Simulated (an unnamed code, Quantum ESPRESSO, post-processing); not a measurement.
# 1T-NiSe2, layer by layer, part 3 of 9

Aim: screening, gap and ionisation potential of 1T-NiSe2 against the number of layers.

Quantum ESPRESSO 7.5; plane-wave DFT, PBEsol, GBRV ultrasoft pseudopotentials; geometry by the unnamed code with PAW datasets.

So far. Step 3 (SCF with pw.x, 1 layer: no field): The run needed 22 iterations to bring the estimated error under 1e-09 Ry; the largest force on any atom, held or free, is 0.41 eV/Å. Step 6 (Electrostatic potential, 1 layer): The slope in the vacuum is 0.100 eV/Å for an applied 0.10 V/Å, as it should be.

### Step 7. Bands along a path, 1 layer: no field

A bands run reads the converged density and follows the path given under K_POINTS.

Contents of n1.f0.bands.in:

```
&control
  prefix = 'n1.f0.bands'
  outdir = './out'
  pseudo_dir = './pseudo'
  calculation = 'bands'
  tefield = .true.
  dipfield = .true.
/
&system
  ibrav = 0
  nat = 3
  ntyp = 2
  ecutwfc = 40
  ecutrho = 200
  occupations = 'smearing'
  smearing = 'fd'
  degauss = 0.004
  edir = 3
  emaxpos = 0.97
  eopreg = 0.04
  eamp = 0.0
  nbnd = 19
/
&electrons
  conv_thr = 1e-07
  mixing_beta = 0.4
  electron_maxstep = 120
  mixing_mode = 'local-TF'
/
ATOMIC_SPECIES
  Se  78.9710  se_pbesol_v1.uspp.F.UPF
  Ni  58.6934  ni_pbesol_v1.4.uspp.F.UPF
CELL_PARAMETERS angstrom
  3.53627978094066 -0.00000000000000 -0.00000000000000
  -1.76813989047033 3.06250812518388 -0.00000000000000
  -0.00000000000000 -0.00000000000000 19.24148403220000
ATOMIC_POSITIONS crystal
  Se  0.666666666667 0.333333333333 0.435450465745
  Ni  0.000000000000 0.000000000000 0.500000007621
  Se  0.333333333333 0.666666666667 0.564549526633
K_POINTS crystal_b
4
  0.0000000000 0.0000000000 0.0000000000 12
  0.5000000000 0.0000000000 0.0000000000 12
  0.3333333333 0.3333333333 0.0000000000 12
  0.0000000000 0.0000000000 0.0000000000 1
```

Command:

```bash
cp -r out/n1.f0.save out/n1.f0.bands.save
cp out/n1.f0.xml out/n1.f0.bands.xml
OMP_NUM_THREADS=1 mpirun -n 4 pw.x -nk 4 -in n1.f0.bands.in > n1.f0.bands.out
```

The log of the run:

```text
[banner, memory and clock lines left out]
Program PWSCF v.7.5 starts

          URL

     Presently no symmetry can be used with electric field

     Atomic positions and unit cell read from directory:
     ./out/n1.f0.bands.save/

     G-vector sticks info

     bravais-lattice index     =            0
     lattice parameter (alat)  =       6.6826  a.u.
     unit-cell volume          =    1406.2387 (a.u.)^3
     number of atoms/cell      =            3
     number of atomic types    =            2
     number of electrons       =        30.00
     number of Kohn-Sham states=           19
     kinetic-energy cutoff     =      40.0000  Ry
     charge density cutoff     =     200.0000  Ry
     Exchange-correlation= SLA  PW   PSX  PSC
                           (   1   4  10   8   0   0   0)

     celldm(1)=   6.682600  celldm(2)=   0.000000  celldm(3)=   0.000000
     celldm(4)=   0.000000  celldm(5)=   0.000000  celldm(6)=   0.000000

     crystal axes: (cart. coord. in units of alat)
               a(1) = (   1.000000  -0.000000  -0.000000 )
               a(2) = (  -0.500000   0.866025  -0.000000 )
               a(3) = (  -0.000000  -0.000000   5.441166 )

     reciprocal axes: (cart. coord. in units 2 pi/alat)
               b(1) = (  1.000000  0.577350  0.000000 )
               b(2) = (  0.000000  1.154701  0.000000 )
               b(3) = (  0.000000  0.000000  0.183784 )

     PseudoPot. # 1 for Se read from file:
     ./pseudo/se_pbesol_v1.uspp.F.UPF
     Pseudo is Ultrasoft + core correction, Zval =  6.0
     Generated by new atomic code, or converted to UPF format
     Using radial grid of  877 points,  6 beta functions with:
                l(1) =   0
                l(2) =   0
                l(3) =   1
                l(4) =   1
                l(5) =   2
                l(6) =   2
     Q(r) pseudized with  8 coefficients,  rinner =    1.300   1.300   1.300
                                                       1.300   1.300

     PseudoPot. # 2 for Ni read from file:
     ./pseudo/ni_pbesol_v1.4.uspp.F.UPF
     Pseudo is Ultrasoft + core correction, Zval = 18.0
     Generated by new atomic code, or converted to UPF format
     Using radial grid of  865 points,  6 beta functions with:
                l(1) =   0
                l(2) =   0
                l(3) =   1
                l(4) =   1
                l(5) =   2
                l(6) =   2
     Q(r) pseudized with 10 coefficients,  rinner =    0.980   0.980   0.980
                                                       0.980   0.980

     atomic species   valence    mass     pseudopotential
     Se                6.00    78.97100     Se( 1.00)
     Ni               18.00    58.69340     Ni( 1.00)

     No symmetry found

   Cartesian axes

     site n.     atom                  positions (alat units)
         1        Se     tau(   1) = (   0.5000000   0.2886751   2.3693581  )
         2        Ni     tau(   2) = (   0.0000000   0.0000000   2.7205829  )
         3        Se     tau(   3) = (  -0.0000000   0.5773503   3.0718075  )

     number of k points=    37  Fermi-Dirac smearing, width (Ry)=  0.0040
                       cart. coord. in units 2pi/alat
        k(    1) = (   0.0000000   0.0000000   0.0000000), wk =   0.0540541
        k(    2) = (   0.0416667   0.0240563   0.0000000), wk =   0.0540541
        k(    3) = (   0.0833333   0.0481125   0.0000000), wk =   0.0540541
        k(    4) = (   0.1250000   0.0721688   0.0000000), wk =   0.0540541
        k(    5) = (   0.1666667   0.0962250   0.0000000), wk =   0.0540541
        k(    6) = (   0.2083333   0.1202813   0.0000000), wk =   0.0540541
        k(    7) = (   0.2500000   0.1443376   0.0000000), wk =   0.0540541
        k(    8) = (   0.2916667   0.1683938   0.0000000), wk =   0.0540541
        k(    9) = (   0.3333333   0.1924501   0.0000000), wk =   0.0540541
        k(   10) = (   0.3750000   0.2165064   0.0000000), wk =   0.0540541
        k(   11) = (   0.4166667   0.2405626   0.0000000), wk =   0.0540541
        k(   12) = (   0.4583333   0.2646189   0.0000000), wk =   0.0540541
        k(   13) = (   0.5000000   0.2886751   0.0000000), wk =   0.0540541
        k(   14) = (   0.4861111   0.3127314   0.0000000), wk =   0.0540541
        k(   15) = (   0.4722222   0.3367877   0.0000000), wk =   0.0540541
        k(   16) = (   0.4583333   0.3608439   0.0000000), wk =   0.0540541
        k(   17) = (   0.4444444   0.3849002   0.0000000), wk =   0.0540541
        k(   18) = (   0.4305556   0.4089564   0.0000000), wk =   0.0540541
        k(   19) = (   0.4166667   0.4330127   0.0000000), wk =   0.0540541
        k(   20) = (   0.4027778   0.4570690   0.0000000), wk =   0.0540541
        k(   21) = (   0.3888889   0.4811252   0.0000000), wk =   0.0540541
        k(   22) = (   0.3750000   0.5051815   0.0000000), wk =   0.0540541
        k(   23) = (   0.3611111   0.5292377   0.0000000), wk =   0.0540541
        k(   24) = (   0.3472222   0.5532940   0.0000000), wk =   0.0540541
        k(   25) = (   0.3333333   0.5773503   0.0000000), wk =   0.0540541
        k(   26) = (   0.3055556   0.5292377   0.0000000), wk =   0.0540541
        k(   27) = (   0.2777778   0.4811252   0.0000000), wk =   0.0540541
        k(   28) = (   0.2500000   0.4330127   0.0000000), wk =   0.0540541
        k(   29) = (   0.2222222   0.3849002   0.0000000), wk =   0.0540541
        k(   30) = (   0.1944444   0.3367877   0.0000000), wk =   0.0540541
        k(   31) = (   0.1666667   0.2886751   0.0000000), wk =   0.0540541
        k(   32) = (   0.1388889   0.2405626   0.0000000), wk =   0.0540541
        k(   33) = (   0.1111111   0.1924501   0.0000000), wk =   0.0540541
        k(   34) = (   0.0833333   0.1443376   0.0000000), wk =   0.0540541
        k(   35) = (   0.0555556   0.0962250   0.0000000), wk =   0.0540541
        k(   36) = (   0.0277778   0.0481125   0.0000000), wk =   0.0540541
        k(   37) = (   0.0000000   0.0000000   0.0000000), wk =   0.0540541

     Dense  grid:    67003 G-vectors     FFT dimensions: (  32,  32, 180)

     Smooth grid:    48273 G-vectors     FFT dimensions: (  27,  27, 150)

     Check: negative core charge=   -0.000003

     The potential is recalculated from file :
     ./out/n1.f0.bands.save/charge-density

     negative rho (up, down):  1.164E-03 0.000E+00

     Adding external electric field

     Computed dipole along edir(3) :
        Dipole                0.0000 Ry au,          0.0000 Debye
        Dipole field          0.0000 Ry au,

        Potential amp.       -0.0000 Ry
        Total length         34.9067 bohr

     Starting wfcs are   21 randomized atomic wfcs

     Band Structure Calculation
[...]
k = 0.1667 0.0962 0.0000 (  6019 PWs)   bands (ev):

  -105.0018 -65.5520 -65.5516 -65.5100 -15.8386 -14.0756  -6.0797  -5.7593
    -5.2926  -4.1991  -3.9001  -3.2578  -2.2885  -1.7481  -1.7456  -0.9124
     0.1564   3.4369   3.7316

          k = 0.2083 0.1203 0.0000 (  6016 PWs)   bands (ev):

  -105.0017 -65.5522 -65.5516 -65.5099 -15.6745 -14.0218  -5.9870  -5.8983
    -5.2444  -4.5384  -3.9547  -3.3666  -2.4931  -1.9680  -1.7458  -1.1378
     0.1305   3.6592   3.9171

          k = 0.2500 0.1443 0.0000 (  5990 PWs)   bands (ev):

  -105.0017 -65.5525 -65.5517 -65.5098 -15.4832 -13.9684  -6.1467  -5.8401
    -5.1934  -4.8708  -3.9986  -3.4363  -2.6901  -2.2106  -1.9914  -1.0607
     0.1115   3.7893   4.1316

          k = 0.2917 0.1684 0.0000 (  5984 PWs)   bands (ev):

  -105.0017 -65.5528 -65.5517 -65.5098 -15.2710 -13.9230  -6.4009  -5.8335
    -5.1451  -5.0375  -4.0214  -3.4815  -2.9175  -2.4616  -2.2663  -0.8849
     0.0982   3.6421   4.3888

          k = 0.3333 0.1925 0.0000 (  6004 PWs)   bands (ev):

  -105.0017 -65.5531 -65.5518 -65.5098 -15.0466 -13.8941  -6.7124  -5.9154
    -5.1052  -5.0004  -4.0133  -3.5136  -3.1598  -2.7114  -2.4930  -0.7099
     0.0889   3.4269   4.5579

          k = 0.3750 0.2165 0.0000 (  6012 PWs)   bands (ev):

  -105.0017 -65.5534 -65.5519 -65.5097 -14.8215 -13.8902  -7.0304  -5.9978
    -5.0770  -4.8880  -3.9674  -3.5387  -3.3520  -2.9522  -2.6941  -0.5649
     0.0829   3.2479   4.7027

          k = 0.4167 0.2406 0.0000 (  6008 PWs)   bands (ev):

  -105.0017 -65.5536 -65.5519 -65.5097 -14.6113 -13.9164  -7.2962  -6.0503
    -5.0605  -4.7973  -3.8829  -3.5449  -3.4453  -3.1771  -2.8939  -0.4610
     0.0790   3.1237   4.7870

          k = 0.4583 0.2646 0.0000 (  6020 PWs)   bands (ev):

  -105.0017 -65.5537 -65.5519 -65.5097 -14.4413 -13.9667  -7.4703  -6.0764
    -5.0529  -4.7598  -3.7675  -3.5206  -3.4299  -3.3767  -3.0972  -0.4003
     0.0770   3.0534   4.7925

          k = 0.5000 0.2887 0.0000 (  6038 PWs)   bands (ev):

  -105.0017 -65.5538 -65.5520 -65.5097 -14.3663 -14.0000  -7.5307  -6.0839
    -5.0508  -4.7537  -3.6770  -3.5173  -3.4953  -3.2968  -3.2825  -0.3806
     0.0762   3.0309   4.7819

          k = 0.4861 0.3127 0.0000 (  6026 PWs)   bands (ev):

  -105.0017 -65.5538 -65.5520 -65.5097 -14.3632 -13.9984  -7.5234  -6.0849
    -5.0465  -4.7587  -3.7724  -3.5096  -3.4955  -3.2672  -3.2496  -0.3795
     0.0399   3.0709   4.8399

          k = 0.4722 0.3368 0.0000 (  6018 PWs)   bands (ev):

  -105.0017 -65.5538 -65.5520 -65.5097 -14.3539 -13.9938  -7.5017  -6.0878
    -5.0337  -4.7772  -3.9505  -3.5449  -3.4843  -3.2301  -3.1557  -0.3774
    -0.0616   3.1876   5.0038

          k = 0.4583 0.3608 0.0000 (  6022 PWs)   bands (ev):

  -105.0017 -65.5538 -65.5520 -65.5097 -14.3386 -13.9866  -7.4658  -6.0929
    -5.0118  -4.8224  -4.1380  -3.5906  -3.4855  -3.1841  -3.0657  -0.3778
    -0.2087   3.3716   5.2454

          k = 0.4444 0.3849 0.0000 (  6008 PWs)   bands (ev):

  -105.0017 -65.5537 -65.5521 -65.5096 -14.3176 -13.9776  -7.4161  -6.1003
    -4.9803  -4.9185  -4.2918  -3.6426  -3.4919  -3.1372  -2.9930  -0.3840
    -0.3772   3.6072   5.5171

          k = 0.4306 0.4090 0.0000 (  6012 PWs)   bands (ev):

  -105.0017 -65.5536 -65.5522 -65.5097 -14.2913 -13.9678  -7.3533  -6.1103
    -5.0824  -4.9390  -4.3837  -3.7009  -3.5019  -3.0942  -2.9389  -0.5445
    -0.3994   3.8723   5.7558

          k = 0.4167 0.4330 0.0000 (  6028 PWs)   bands (ev):

  -105.0017 -65.5536 -65.5523 -65.5097 -14.2603 -13.9587  -7.2784  -6.1229
    -5.2954  -4.8872  -4.4231  -3.7673  -3.5140  -3.0587  -2.9015  -0.6918
    -0.4258   4.1390   5.9366

          k = 0.4028 0.4571 0.0000 (  6016 PWs)   bands (ev):

  -105.0017 -65.5535 -65.5524 -65.5097 -14.2252 -13.9517  -7.1928  -6.1380
    -5.5257  -4.8248  -4.4334  -3.8435  -3.5276  -3.0317  -2.8785  -0.8048
    -0.4637   4.3765   6.0865

          k = 0.3889 0.4811 0.0000 (  6020 PWs)   bands (ev):

  -105.0017 -65.5534 -65.5526 -65.5097 -14.1868 -13.9490  -7.0991  -6.1556
    -5.7508  -4.7521  -4.4302  -3.9313  -3.5419  -3.0125  -2.8683  -0.8762
    -0.5130   4.5583   6.1569

          k = 0.3750 0.5052 0.0000 (  6010 PWs)   bands (ev):

  -105.0017 -65.5533 -65.5527 -65.5097 -14.1461 -13.9524  -7.0018  -6.1754
    -5.9542  -4.6695  -4.4212  -4.0301  -3.5558  -2.9974  -2.8692  -0.9045
    -0.5723   4.6721   6.1473

          k = 0.3611 0.5292 0.0000 (  6003 PWs)   bands (ev):

  -105.0017 -65.5532 -65.5528 -65.5097 -14.1040 -13.9641  -6.9101  -6.1971
    -6.1195  -4.5783  -4.4119  -4.1367  -3.5679  -2.9818  -2.8807  -0.8938
    -0.6396   4.7263   6.1975

          k = 0.3472 0.5533 0.0000 (  6019 PWs)   bands (ev):

  -105.0017 -65.5531 -65.5530 -65.5097 -14.0616 -13.9861  -6.8415  -6.2244
    -6.2204  -4.4815  -4.4064  -4.2441  -3.5767  -2.9613  -2.9019  -0.8516
    -0.7121   4.7428   6.2994

          k = 0.3333 0.5774 0.0000 (  6009 PWs)   bands (ev):

  -105.0017 -65.5530 -65.5530 -65.5097 -14.0202 -14.0201  -6.8175  -6.2445
    -6.2445  -4.4077  -4.4077  -4.3184  -3.5801  -2.9320  -2.9320  -0.7863
    -0.7863   4.7444   6.4388

          k = 0.3056 0.5292 0.0000 (  6005 PWs)   bands (ev):

  -105.0017 -65.5532 -65.5528 -65.5096 -14.1295 -13.9447  -6.8538  -6.2926
    -6.0771  -4.5530  -4.4433  -4.1263  -3.5636  -3.0143  -2.8397  -0.9256
    -0.6200   4.7569   5.9828

          k = 0.2778 0.4811 0.0000 (  6013 PWs)   bands (ev):

  -105.0017 -65.5534 -65.5526 -65.5096 -14.2955 -13.8868  -6.8325  -6.3318
    -5.8142  -4.6680  -4.5329  -3.8816  -3.5127  -3.1080  -2.6973  -1.0305
    -0.4564   4.8064   5.4881

          k = 0.2500 0.4330 0.0000 (  6001 PWs)   bands (ev):

  -105.0017 -65.5533 -65.5524 -65.5097 -14.5109 -13.8537  -6.6883  -6.3473
    -5.5575  -4.7024  -4.6744  -3.6292  -3.4479  -3.1657  -2.5067  -1.0804
    -0.3463   4.8655   5.0856

          k = 0.2222 0.3849 0.0000 (  6003 PWs)   bands (ev):

  -105.0017 -65.5532 -65.5522 -65.5097 -14.7603 -13.8492  -6.4320  -6.3251
    -5.3530  -4.8483  -4.6600  -3.4323  -3.3696  -3.1058  -2.2802  -1.0622
    -0.3241   4.7868   4.8606

          k = 0.1944 0.3368 0.0000 (  5999 PWs)   bands (ev):

  -105.0017 -65.5530 -65.5520 -65.5098 -15.0246 -13.8723  -6.2575  -6.1160
    -5.2291  -4.9979  -4.5560  -3.4487  -3.0942  -2.9448  -2.0421  -0.9657
    -0.3954   4.5514   4.6679

          k = 0.1667 0.2887 0.0000 (  6009 PWs)   bands (ev):

  -105.0017 -65.5527 -65.5519 -65.5098 -15.2857 -13.9178  -6.1465  -5.8771
    -5.2313  -4.9487  -4.4107  -3.4479  -2.7910  -2.7548  -1.8288  -0.7874
    -0.5266   4.3006   4.3227

          k = 0.1389 0.2406 0.0000 (  5997 PWs)   bands (ev):

  -105.0017 -65.5524 -65.5517 -65.5099 -15.5283 -13.9775  -6.0016  -5.8741
    -5.2557  -4.6508  -4.2471  -3.4146  -2.5656  -2.4538  -1.6939  -0.6418
    -0.5419   3.9264   4.0814

          k = 0.1111 0.1925 0.0000 (  5993 PWs)   bands (ev):

  -105.0017 -65.5520 -65.5516 -65.5099 -15.7405 -14.0420  -6.0013  -5.8375
    -5.2841  -4.2653  -4.0875  -3.3323  -2.3659  -2.1019  -1.6914  -0.6392
    -0.2689   3.6002   3.8472

          k = 0.0833 0.1443 0.0000 (  6027 PWs)   bands (ev):

  -105.0018 -65.5519 -65.5515 -65.5100 -15.9135 -14.1023  -6.1407  -5.6728
    -5.3222  -3.9746  -3.9500  -3.1868  -2.1085  -1.9020  -1.6822  -0.4760
    -0.0209   3.3320   3.6440

          k = 0.0556 0.0962 0.0000 (  6029 PWs)   bands (ev):

  -105.0018 -65.5516 -65.5515 -65.5100 -16.0411 -14.1509  -6.2531  -5.5283
    -5.3578  -3.8448  -3.8303  -3.0338  -2.0268  -1.7680  -1.4685  -0.1873
     0.1557   3.1235   3.4862

          k = 0.0278 0.0481 0.0000 (  6019 PWs)   bands (ev):

  -105.0018 -65.5515 -65.5514 -65.5100 -16.1192 -14.1823  -6.3243  -5.4276
    -5.3824  -3.7791  -3.7724  -2.9415  -2.1466  -1.4374  -1.3353   0.1199
     0.2411   2.9814   3.3801

          k = 0.0000 0.0000 0.0000 (  6025 PWs)   bands (ev):

  -105.0018 -65.5514 -65.5514 -65.5100 -16.1455 -14.1931  -6.3486  -5.3912
    -5.3912  -3.7570  -3.7570  -2.9129  -2.1918  -1.2942  -1.2942   0.2596
     0.2596   2.9282   3.3386

     XML data file, pseudopotentials, collected wavefunctions

```

Read from the output:

```
dipole along the normal              : 0 e·Å
valence top, on the run's zero       : -1.294 eV
conduction bottom, on the run's zero : -1.138 eV
gap by band count                    : 0.1564 eV
```

Band numbers count within the set of bands kept for display. Electronic bands along the path, in eV, zero at the highest filled level of the SCF mesh; v1 is the highest filled band, c1 the lowest empty one:

| point | v4 | v3 | v2 | v1 | c1 | c2 | c3 | c4 |
| --- | --- | --- | --- | --- | --- | --- | --- | --- |
| Γ | -1.62 | -0.90 | 0.00 | 0.00 | 1.55 | 1.55 | 4.22 | 4.63 |
| halfway | -2.14 | -1.40 | -0.92 | -0.70 | 0.23 | 1.41 | 5.08 | 5.43 |
| M | -2.22 | -2.20 | -2.00 | -1.99 | 0.91 | 1.37 | 4.33 | 6.08 |
| halfway | -2.47 | -2.22 | -1.76 | -1.61 | 0.60 | 0.87 | 5.43 | 7.23 |
| K | -3.02 | -2.29 | -1.64 | -1.64 | 0.51 | 0.51 | 6.04 | 7.73 |
| halfway | -2.15 | -1.50 | -1.46 | -0.53 | 0.51 | 0.77 | 5.59 | 5.62 |
| Γ | -1.62 | -0.90 | 0.00 | 0.00 | 1.55 | 1.55 | 4.22 | 4.63 |

An edge by band count lies at the Fermi level or within reach of the smearing, so that band is partly filled.

Along this path the valence top lies at Γ and the conduction bottom between Γ and M.

### Step 8. Polarisability from the dipole between 0 and 0.1 V/A, 1 layer

Numbers from this step:

- change of slope in the vacuum: 0.09999 eV/Å
- polarisability a cell: 4.228 Å³
- sheet polarisability 4πα/A: 4.906 Å

The change of the potential energy, second field less first by z:

z (Å), change of the potential energy, second field less first (eV) and a bar from the least value:
```
      0.0     -0.358 #######
      0.5     -0.666 
      1.0     -0.616 #
      1.5     -0.566 ##
      2.0     -0.516 ###
      2.5     -0.466 #####
      3.0     -0.416 ######
      3.5     -0.366 #######
      4.0     -0.316 ########
      4.5     -0.266 #########
      5.0     -0.217 ##########
      5.5     -0.168 ###########
      6.0     -0.120 #############
      6.5     -0.076 ##############
      7.0     -0.039 ##############
      7.5     -0.015 ###############
      8.0     -0.005 ###############
      8.5     -0.001 ###############
      9.0      0.000 ###############
      9.5      0.000 ###############
     10.0      0.000 ###############
     10.5      0.000 ###############
     11.0      0.002 ###############
     11.5      0.009 ###############
     12.0      0.025 ################
     12.5      0.057 #################
     13.0      0.099 ##################
     13.5      0.145 ###################
     14.0      0.194 ####################
     14.5      0.244 #####################
     15.0      0.294 ######################
     15.5      0.343 #######################
     16.0      0.393 ########################
     16.5      0.443 #########################
     17.0      0.493 ###########################
     17.5      0.543 ############################
     18.0      0.593 #############################
     18.5      0.643 ##############################
     19.0      0.068 #################
```

(Part 3 of 9 ends here.)

[Logs are printed without paths, hosts, clocks, repeated set-up lines and the standing remarks that a program may print on its own settings, such as how far it seeks lower states.]

[Hosts, paths, dates, database ids (printed as entryN), source tags and the programs' standing remarks are cut or masked in the printed files.]

[Maps of the electrostatic potential energy from the unnamed code leave out the sawtooth potential of an applied field or a dipole correction, so their vacuum need not be flat; planar profiles and work functions include it.]
